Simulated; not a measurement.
# W2COF MXene bilayer (like faces together) in a perpendicular field, part 2 of 4

What dipole does a perpendicular field induce in the W2COF MXene bilayer (like faces together)? A positive field points along +c.

Plane-wave DFT, LDA, built-in PAW.

So far. Step 2 (Relaxing the slab): The lattice constant a goes from 3.125 to 3.119 Å.

**3. Atoms held, field 0, start network**

A sawtooth potential applies the field, turning back in the middle of the vacuum. With the dipole correction the typed value is the field outside the slab. The induced dipole is small, so the SCF threshold is tight.

The cell differs from the one that the last finished run ended in (c 54.802 → 29.424 Å).

Input file input.yaml:

```yaml
crystal:
  lattice:
    - [3.1191038312, 0.0, 0.0]
    - [-1.5595519156, 2.7012231549, 0.0]
    - [0.0, 0.0, 29.4237431293]
  atoms:
    - { symbol: F, position: [0.3333333333, 0.6666666667, 0.3058754272] }
    - { symbol: W, position: [0.6666666667, 0.3333333333, 0.3544805047] }
    - { symbol: C, position: [0.0, 0.0, 0.3844700477] }
    - { symbol: W, position: [0.3333333333, 0.6666666667, 0.4250263204] }
    - { symbol: O, position: [0.6666666667, 0.3333333333, 0.4606546399] }
    - { symbol: F, position: [0.6666666667, 0.3333333333, 0.6941245728] }
    - { symbol: W, position: [0.0, 0.0, 0.6455083163] }
    - { symbol: C, position: [0.3333333333, 0.6666666667, 0.6154598056] }
    - { symbol: W, position: [0.6666666667, 0.3333333333, 0.5748670071] }
    - { symbol: O, position: [0.0, 0.0, 0.5394524919] }
kpoints:
  mp_grid: { grid: [18, 18, 1] }
  band_path:
    path: [[0, 0, 0], [0.5, 0, 0], [0.33333333, 0.33333333, 0], [0, 0, 0]]
    npoints: 16
hamiltonian:
  xc: lda
scf:
  occupations: { method: fermi_dirac, width: 0.02585 }
  convergence: { dr2_threshold: 1.0e-10 }
efield:
  axis: 3
  dipole_correction: true
  ramp_position: 0.97
  ramp_width: 0.06
  amplitude: 0
output:
  dos: { projected: true, e_range: [-6, 5] }
  bader: true
  write_potential: true
  write_density: true
  volumetric_format: npy
  elf: true
```

The run is started by

```console
dft run input.yaml --threads 4 --pin off --max-ram 12288MiB --backend cpu --events-out ev --progress --plain --runs-dir out
```

Numbers of over 12 decimals in the logs are rounded to 6 here.

The program printed:

```text
[...]
Crystal: 10 atoms, lattice volume = 247.907 Å³
Basis set: ecut = 420 eV, 4791 PW (Γ)
Bands: 55, of which v1, the nominal top of the filled ones, is band 45 counted from 1 (44 counted from 0)
Symmetry: 6 space group operations
[...]
k-points: 37 of 324 (time reversal used)
[...]
SCF iter   1: F=—  HF=-43701.974761 eV  |F-HF|=—  |Δ(HF+E_count)|=         —  Δρ=1.18e-2  dr2=6.55e-1  ethr=1.77e-3  p=0.003 e·Å  D=2.20e-3 V/Å  ΔV_dip=-0.06 eV  dr2_dipole=2.21e-2  V_vac-E_F(+/−)=5.41/5.48 eV  ⟨swp⟩=9.2  Hψ=10270  notcnv=0  defer=17
efield: sawtooth ramp at fractional position 0.9700 (set: `efield.ramp_position`, or a place that a band, a saddle search or an elastic batch's reference lends), width 0.0600; the density the first Hamiltonian is built on has a dipole p = 0.003 e·Å; the dipole correction subtracts the counter field D = 2.20e-3 V/Å, which shifts the + side's vacuum level by -0.06 eV against the − side's; the planar-averaged density in the ramp window peaks in size at 2.1e-5 e/Å³
[...]
SCF iter   2: F=—  HF=-43702.044857 eV  |F-HF|=—  |Δ(HF+E_count)|=   7.01e-2  Δρ=1.49e-2  dr2=1.31e0  ethr=7.28e-4  p=-0.001 e·Å  D=-9.58e-4 V/Å  ΔV_dip=0.03 eV  dr2_dipole=8.01e-5  V_vac-E_F(+/−)=5.35/5.33 eV  ⟨swp⟩=3.1  Hψ=3895  notcnv=0  defer=87
[...]
SCF iter  11: F=-43701.911205 eV  HF=-43701.911205 eV  |F-HF|=1.46e-11  |Δ(HF+E_count)|=  8.59e-10  Δρ=9.96e-8  dr2=4.36e-11  ethr=1.00e-12  p=-0.000 e·Å  D=-1.26e-4 V/Å  ΔV_dip=0.00 eV  dr2_dipole=2.44e-12  V_vac-E_F(+/−)=5.12/5.11 eV  ⟨swp⟩=11.9  Hψ=6294  notcnv=0
SCF 1 converged in 11 iterations: F = -43701.911205 eV  dr2 = 4.36e-11
[...]
NSCF: frozen V_eff on 49 k-points
efield: sawtooth ramp at fractional position 0.9700 (kept from the solve that this one continues, or follows in the run), width 0.0600; the density the first Hamiltonian is built on has a dipole p = -0.000 e·Å; the dipole correction subtracts the counter field D = -1.26e-4 V/Å, which shifts the + side's vacuum level by +0.00 eV against the − side's; the planar-averaged density in the ramp window peaks in size at 1.3e-6 e/Å³
[...]
SCF converged after 11 iterations
Free energy (F): -43701.911205 eV
[...]
Internal energy: -43701.903863 eV  (E = F + TS)
E sigma→0 (E₀):  -43701.907534 eV
Entropy (-TS):   -0.007342 eV (-0.734 meV/atom)
Fermi energy:    4.556911 eV
Dipole field:    D = -0.000127 V/Å  (p = -0.000175 e·Å, saw-weighted, corrected)
Work function:   Φ+ = 5.1163 eV   Φ− = 5.1126 eV
Levels:          The Fermi level and band energies are counted from a zero that moves with the ramp; work functions are not
[...]
--- Band table (eV; the first three rows and the last of 37) ---
  k-point 0: bands = [... 41 lower, 1.8054, 1.8254, 1.8254, 3.8774, 3.9359, 5.2044, 5.2925, 5.6975, ... 6 higher]
  k-point 1: bands = [... 41 lower, 1.8159, 1.8836, 1.9028, 3.8695, 3.9166, 5.2214, 5.2645, 5.7425, ... 6 higher]
  k-point 2: bands = [... 41 lower, 1.8341, 2.0983, 2.1153, 3.8126, 3.8266, 5.3316, 5.3427, 5.8404, ... 6 higher]
  k-point 36: bands = [... 41 lower, 2.9845, 3.0693, 3.0720, 3.5536, 3.5660, 5.5331, 5.5573, 6.8442, ... 6 higher]
--- Bader charges: 10 sites ---
  site symbol  charge [e]  shift [e]
     0      F     -0.7355     0.0006
     1      W      1.5422     0.0009
     2      C     -1.5487     0.0029
     3      W      1.8441     0.0031
     4      O     -1.1068     0.0004
     5      F     -0.7356     0.0006
     6      W      1.5424     0.0009
     7      C     -1.5498     0.0030
     8      W      1.8532     0.0031
     9      O     -1.1055     0.0004
  estimated error of the sums over rays = 9.2e-4 e
```

It took 54 s on 4 threads of Intel Xeon Platinum 8375C at 2.90GHz (Ice Lake), shared host; peak memory 1 GiB.

In the SCF lines HF is the Harris–Foulkes energy and dr2 the Hartree energy of the density residual, in eV; the loop may stop once dr2 is under the threshold and the program's other checks hold. Hψ counts applications of the Hamiltonian.

This step gave:

* energy at zero smearing: -43701.9075 eV
* work function, upper face: 5.116 eV
* dipole along the normal: -1.75e-4 e·Å

Running mean over a fixed 2.5 Å (it still follows the layers) of the planar mean; the ramp of the sawtooth is left out. Electron's electrostatic potential energy less the Fermi level against z:

```
z (Å)  electron's electrostatic potential energy less the Fermi level (eV)
    4                                                                 5.11
    5                                                                 5.11
    6                                                                 5.11
    7                                                                 5.00
    8                                                                 2.10
    9                                                                -4.18
   10                                                                -12.7
   11                                                                -15.9
   12                                                                -16.0
   13                                                                -11.8
   14                                                                -3.27
   15                                                               -0.835
   16                                                                -8.71
   17                                                                -14.6
   18                                                                -16.8
   19                                                                -14.1
   20                                                                -8.30
   21                                                                0.142
   22                                                                 4.38
   23                                                                 5.10
   24                                                                 5.12
   25                                                                 5.12
   26                                                                 5.12
```

The density of states has structure finer than the step of the table below, so its rows give means over 0.2 eV, whole bins alone (the curve runs from -6 to 1.47 eV). Peaks (eV: height): -5.94: 16.7, -5.81: 11.6, -5.20: 18.0, -4.81: 9.33, -2.75: 11.0, -2.66: 16.7, 1.31: 18.3.

The density of states by energy, zero at the Fermi level; means over each step:

```
energy (eV)  density of states (states/eV a cell)
       -5.8                                  8.32
       -5.6                                  3.75
       -5.4                                  5.50
       -5.2                                  10.6
       -5.0                                  3.46
       -4.8                                  7.08
       -4.6                                  5.28
       -4.4                                  3.25
       -4.2                                  2.12
       -4.0                                 0.698
       -3.8                                  1.26
       -3.6                                     0
       -3.4                                     0
       -3.2                                     0
       -3.0                                     0
       -2.8                                  6.47
       -2.6                                  8.75
       -2.4                                  4.14
       -2.2                                  3.01
       -2.0                                  2.91
       -1.8                                  2.27
       -1.6                                  2.07
       -1.4                                  2.40
       -1.2                                  1.76
       -1.0                                  1.51
       -0.8                                  4.92
       -0.6                                  3.49
       -0.4                                  2.60
       -0.2                                  2.57
        0.0                                  2.75
        0.2                                  2.76
        0.4                                  5.03
        0.6                                  1.14
        0.8                                  1.42
        1.0                                  2.72
        1.2                                  10.8
```

Projected DOS per atom over height of the atomic layer and energy from the Fermi level. Layers: F W C W O O W C W F from below.

Ten even steps from '0' (0.00 states/eV) to '9' (3.00 states/eV), each cell a mean:
```
0909009090
0201001020
0101001010
0302002030
0201001020
0201001020
0302002030
0100000010
0101001010
0101001010
0101001010
0202122020
0303333020
0000000000
0000000000
0000000000
0000110000
0110220110
1120450211
0122651110
0011321100
3242222323
```
Columns: height of the atomic layer (Å) from 9 to 20.4 (not evenly spaced); rows upwards: energy from the Fermi level (eV) from -5.96 to 1.42.

The electronic bands at the labelled points (eV, zero at the Fermi level):

```
  point  band 43  band 44  band 45  band 46  band 47  band 48  band 49  band 50
      Γ    -2.73    -2.73    -0.68    -0.62     0.65     0.74     1.14     1.14
halfway    -1.50    -1.49    -0.82    -0.78     1.10     1.15     1.42     1.48
      M     0.24     0.24     0.52     0.54     1.11     1.12     1.78     1.81
halfway    -0.61    -0.61    -0.12    -0.07     1.30     1.32     1.83     1.87
      K    -1.49    -1.49    -1.00    -0.99     0.98     1.00     2.29     2.29
halfway    -2.21    -2.12    -0.10    -0.09     1.27     1.28     1.39     1.44
      Γ    -2.73    -2.73    -0.68    -0.62     0.65     0.74     1.14     1.14
```

ELF in the ca plane at fractional y = 0.333, with atoms of W and O and F within 0.2 Å of it. It is the smooth field of the valence electrons, not physical close to the nuclei.

Ten even steps from '0' (0.00) to '9' (0.84), each cell a mean:
```
00000000000000001112564343225887300222564343
00000000000000000026757533148889710126767533
00000000000000000037516632158569920138516633
00000000000000000026867433138899710126777433
00000000000000012212454343224787301222454344
00000000000000135531124653232221003553223564
00000000000000146641236652343100004665224664
00000000000000134421134553222232002553222564
```
Columns run along c (16.0 Å, from fractional 0.10 to 0.64 of the cell), rows up along a (3.1 Å). Atoms in or near the plane, at fractional coordinates: W at (0.35, 0.67), O at (0.46, 0.67), W at (0.57, 0.67).

Valence density in the ca plane at fractional y = 0.333, with atoms of W and O and F within 0.2 Å of it. It is the smooth field of the valence electrons, not physical close to the nuclei.

Ten steps, logarithmic in the rise over the least value, from '0' (0 e/Å³) to '9' (12 e/Å³), each cell a mean:
```
24665433234442101234664333322443200000000000
36887532246774201147887422224787410000000000
47877532247885211247787522125898510000000000
36787532236774201146776432224686310000000000
23555333333432101234554333322343100000000000
22233333443211001233333344432111000000000000
22233434443210012333223344542100000000000000
22333333433221001233333344432211000000000000
```
Columns run along c (16.0 Å, from fractional 0.32 to 0.87 of the cell), rows up along a (3.1 Å). Atoms in or near the plane, at fractional coordinates: W at (0.35, 0.67), O at (0.46, 0.67), F at (0.69, 0.67), W at (0.57, 0.67).

Electrostatic potential energy in the ca plane at fractional y = 0.333, with atoms of W and O and F within 0.2 Å of it. With pseudopotentials it is smooth inside the atoms' cores, unlike the true potential.

Ten even steps from '0' (-57 eV) to '9' (10 eV), each cell a mean:
```
86435788888789999985335888888889999999999999
73001589985238999861002689888424999999999999
61000489983026999850001589997313899999999999
73001588886348999862002688888535999999999999
86445788888899999986446888888889999999999999
98888887667899999998888887678899999999999999
99888886557899999999888876567899999999999999
98878887678899999998778887678899999999999999
```
Columns run along c (16.0 Å, from fractional 0.32 to 0.87 of the cell; values clipped at the 3rd and 97th percentile), rows up along a (3.1 Å). Atoms in or near the plane, at fractional coordinates: W at (0.35, 0.67), O at (0.46, 0.67), F at (0.69, 0.67), W at (0.57, 0.67).

The work function of the upper face is 5.12 eV.

**4. Atoms held, field 0.1 V/Å**

input.yaml: that of step 3 with these lines changed.

```diff
@@ -29,8 +29,6 @@
   dipole_correction: true
-  ramp_position: 0.97
-  ramp_width: 0.06
-  amplitude: 0
+  ramp_position: 0.9412
+  ramp_width: 0.1176
+  amplitude: 0.1
 output:
-  dos: { projected: true, e_range: [-6, 5] }
-  bader: true
   write_potential: true
@@ -38,2 +36 @@
   volumetric_format: npy
-  elf: true
```

The program printed:

```text
[...]
Crystal: 10 atoms, lattice volume = 247.907 Å³
Basis set: ecut = 420 eV, 4791 PW (Γ)
Bands: 55, of which v1, the nominal top of the filled ones, is band 45 counted from 1 (44 counted from 0)
Symmetry: 6 space group operations
[...]
k-points: 37 of 324 (time reversal used)
[...]
k-point 0: bands = [... 41 lower, 1.8046, 1.8258, 1.8258, 3.8774, 3.9355, 5.1999, 5.2963, 5.6989, ... 6 higher]
  k-point 1: bands = [... 41 lower, 1.8175, 1.8827, 1.9034, 3.8696, 3.9162, 5.2161, 5.2689, 5.7438, ... 6 higher]
  k-point 2: bands = [... 41 lower, 1.8345, 2.0971, 2.1163, 3.8133, 3.8256, 5.3267, 5.3467, 5.8413, ... 6 higher]
  k-point 36: bands = [... 41 lower, 2.9887, 3.0649, 3.0758, 3.5515, 3.5680, 5.5302, 5.5598, 6.8472, ... 6 higher]
[key lines of the parts left out:]
SCF converged after 14 iterations
Free energy (F): -43701.913926 eV
Fermi energy:    4.556766 eV
Dipole field:    D = 0.039842 V/Å  (p = 0.054584 e·Å, saw-weighted, corrected)
```

Wall time 21 s (4 threads); peak memory 0.97 GiB.

The dipole is 0.0546 e·Å.

**5. Single point, field -0.1 V/Å**

input.yaml: that of step 4 with these lines changed.

```diff
@@ -31,3 +31,3 @@
   ramp_width: 0.1176
-  amplitude: 0.1
+  amplitude: -0.1
 output:
```

The program printed:

```text
[...]
Crystal: 10 atoms, lattice volume = 247.907 Å³
Basis set: ecut = 420 eV, 4791 PW (Γ)
Bands: 55, of which v1, the nominal top of the filled ones, is band 45 counted from 1 (44 counted from 0)
Symmetry: 6 space group operations
[...]
k-points: 37 of 324 (time reversal used)
[...]
k-point 0: bands = [... 41 lower, 1.8056, 1.8248, 1.8248, 3.8764, 3.9365, 5.2032, 5.2930, 5.6954, ... 6 higher]
  k-point 1: bands = [... 41 lower, 1.8140, 1.8839, 1.9021, 3.8685, 3.9172, 5.2167, 5.2687, 5.7405, ... 6 higher]
  k-point 2: bands = [... 41 lower, 1.8336, 2.0986, 2.1146, 3.8109, 3.8279, 5.3191, 5.3547, 5.8388, ... 6 higher]
  k-point 36: bands = [... 41 lower, 2.9799, 3.0679, 3.0734, 3.5554, 3.5637, 5.5357, 5.5545, 6.8409, ... 6 higher]
[key lines of the parts left out:]
SCF converged after 14 iterations
Free energy (F): -43701.913960 eV
Fermi energy:    4.556723 eV
Dipole field:    D = -0.040091 V/Å  (p = -0.054926 e·Å, saw-weighted, corrected)
```

Run time: 21 s. Hardware: 4 threads; peak memory 0.94 GiB.

The dipole is -0.0549 e·Å.

**6. Single point, field 0.5 V/Å**

input.yaml: that of step 5 with these lines changed.

```diff
@@ -29,5 +29,5 @@
   dipole_correction: true
-  ramp_position: 0.9412
-  ramp_width: 0.1176
-  amplitude: -0.1
+  ramp_position: 0.8857
+  ramp_width: 0.2286
+  amplitude: 0.5
 output:
```

The program printed:

```text
[...]
Crystal: 10 atoms, lattice volume = 247.907 Å³
Basis set: ecut = 420 eV, 4791 PW (Γ)
Bands: 55, of which v1, the nominal top of the filled ones, is band 45 counted from 1 (44 counted from 0)
Symmetry: 6 space group operations
[...]
k-points: 37 of 324 (time reversal used)
[...]
k-point 0: bands = [... 41 lower, 1.7970, 1.8253, 1.8253, 3.8676, 3.9352, 5.1480, 5.3321, 5.6950, ... 6 higher]
  k-point 1: bands = [... 41 lower, 1.8208, 1.8740, 1.9040, 3.8618, 3.9146, 5.1551, 5.3120, 5.7395, ... 6 higher]
  k-point 2: bands = [... 41 lower, 1.8341, 2.0861, 2.1192, 3.8039, 3.8267, 5.2641, 5.3906, 5.8355, ... 6 higher]
  k-point 36: bands = [... 41 lower, 3.0021, 3.0440, 3.0879, 3.5396, 3.5723, 5.5150, 5.5663, 6.8320, ... 6 higher]
[key lines of the parts left out:]
SCF converged after 14 iterations
Free energy (F): -43701.979574 eV
Fermi energy:    4.552847 eV
Dipole field:    D = 0.199783 V/Å  (p = 0.273707 e·Å, saw-weighted, corrected)
```

It took 21 s on 4 threads; peak memory 0.96 GiB.

The dipole is 0.274 e·Å.

**7. Single point, field -0.3 V/Å**

input.yaml: that of step 6 with these lines changed.

```diff
@@ -29,6 +29,8 @@
   dipole_correction: true
-  ramp_position: 0.8857
-  ramp_width: 0.2286
-  amplitude: 0.5
+  ramp_position: 0.9388
+  ramp_width: 0.1225
+  amplitude: -0.3
 output:
+  dos: { projected: true, e_range: [-6, 5] }
+  bader: true
   write_potential: true
@@ -36 +38,2 @@
   volumetric_format: npy
+  elf: true
```

The program printed:

```text
[...]
Crystal: 10 atoms, lattice volume = 247.907 Å³
Basis set: ecut = 420 eV, 4791 PW (Γ)
Bands: 55, of which v1, the nominal top of the filled ones, is band 45 counted from 1 (44 counted from 0)
Symmetry: 6 space group operations
[...]
k-points: 37 of 324 (time reversal used)
[...]
--- Bader charges: 10 sites ---
  site symbol  charge [e]  shift [e]
     0      F     -0.7287     0.0006
     1      W      1.5509     0.0009
     2      C     -1.5498     0.0029
     3      W      1.8437     0.0031
     4      O     -1.1072     0.0004
     5      F     -0.7425     0.0006
     6      W      1.5338     0.0009
     7      C     -1.5488     0.0030
     8      W      1.8535     0.0031
     9      O     -1.1051     0.0004
  estimated error of the sums over rays = 8.9e-4 e
[key lines of the parts left out:]
SCF converged after 14 iterations
Free energy (F): -43701.935898 eV
Fermi energy:    4.555609 eV
Dipole field:    D = -0.120037 V/Å  (p = -0.164452 e·Å, saw-weighted, corrected)
```

The job ended after 55 s (4 threads; peak memory 1 GiB).

The dipole is -0.164 e·Å.

(Part 2 of 4 ends here.)

[Logs are printed without paths, hosts, clocks, repeated set-up lines and the standing remarks that a program may print on its own settings, such as how far it seeks lower states.]

[Hosts, paths, dates, database ids (printed as entryN), source tags and the programs' standing remarks are cut or masked in the printed files.]

[Maps of the electrostatic potential energy from the program leave out the sawtooth potential of an applied field or a dipole correction, so their vacuum need not be flat; planar profiles and work functions include it.]

[The density of states shown here was stored with 400 of the rows of the run's finer table, so its peaks can read low, often by over a quarter, or be missed, and its means over a window can be off by a tenth or more.]
